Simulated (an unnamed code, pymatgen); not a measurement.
**Powder pattern of CrSeS**

Space group R3m (no. 160), a = 3.1272 Å, c = 21.5445 Å.

```
site  atom    x    y       z
  3a    Se    0    0  0.2621
  3a    Cr    0    0  0.0037
  3a     S  1/3  2/3  0.0698
```

The structure is made up (other elements in a known structure type) and was relaxed with DFT (PBE) in that symmetry; it need not be stable.

Give the powder pattern for Cu Kα1 X-rays, λ = 1.54056 Å, 2θ from 0° to 60° (lines of intensity 1 or more; no thermal factor).

| 2θ (°) | d (Å) | I | hkl |
| --- | --- | --- | --- |
| 12.315 | 7.1815 | 100.0 | 003 |
| 24.774 | 3.5908 | 5.6 | 006 |
| 33.316 | 2.6871 | 33.8 | 101 |
| 34.108 | 2.6265 | 5.5 | 012 |
| 37.127 | 2.4196 | 26.6 | 104 |
| 37.541 | 2.3938 | 2.2 | 009 |
| 39.259 | 2.2929 | 20.8 | 015 |
| 44.526 | 2.0332 | 27.4 | 107 |
| 47.578 | 1.9096 | 26.1 | 018 |
| 50.813 | 1.7954 | 5.1 | 0 0 12 |
| 54.370 | 1.6860 | 1.4 | 1 0 10 |
| 58.071 | 1.5871 | 4.6 | 0 1 11 |
| 59.027 | 1.5636 | 15.8 | 110 |

The strongest lines are 003 at 12.31°, 101 at 33.32° and 107 at 44.53°. Calculated with pymatgen: kinematic powder X-ray diffraction, neutral independent atoms without anomalous dispersion, Lorentz-polarisation factor of an unpolarised beam without monochromator. In this Laue class inequivalent planes fall at the same angle; a line is named by one strong member, which may differ between radiations.

Intensity goes as |F|² × multiplicity × Lorentz-polarisation factor, with F = Σ f exp(−B s²) × Σ exp 2πi(hx + ky + lz) over the elements, s = sin θ/λ (f in electrons):

| hkl | s (Å⁻¹) | Se: f·T × phase sum | Cr: f·T × phase sum | S: f·T × phase sum | abs F | m | LP | I |
| --- | --- | --- | --- | --- | --- | --- | --- | --- |
| 003 | 0.070 | 32.66 × (0.68-2.92i) | 22.78 × (2.99+0.21i) | 15.04 × (0.75+2.90i) | 111.9 | 2 | 170.9 | 100.0 |
| 1 0 10 | 0.297 | 23.38 × (-2.18-2.06i) | 15.03 × (2.92+0.69i) | 9.08 × (2.94+0.60i) | 37.9 | 6 | 7.2 | 1.5 |
| 018 | 0.262 | 24.58 × (2.47+1.71i) | 16.13 × (2.95+0.55i) | 9.70 × (0.46+2.96i) | 138.0 | 6 | 9.8 | 26.1 |

For 003, |F| is 53 % of what all atoms in phase would give; for 1 0 10 it is 27 %.

What the underlying runs cost (CrSeS), all on 4 threads of Arm Neoverse V1, shared host:

| program | run | level | atoms | k-mesh | cutoff | wall time |
| --- | --- | --- | --- | --- | --- | --- |
| pymatgen | X-ray powder pattern | – | – | – | – | 1.2 s |
| unnamed code | cell relaxation | PBE, spin-polarised | 3 | 9×9×9 | 420 eV | 2.1 min |

[Logs are printed without paths, hosts, clocks, repeated set-up lines and the standing remarks that a program may print on its own settings, such as how far it seeks lower states.]

[A formula made up here can match a known compound.]
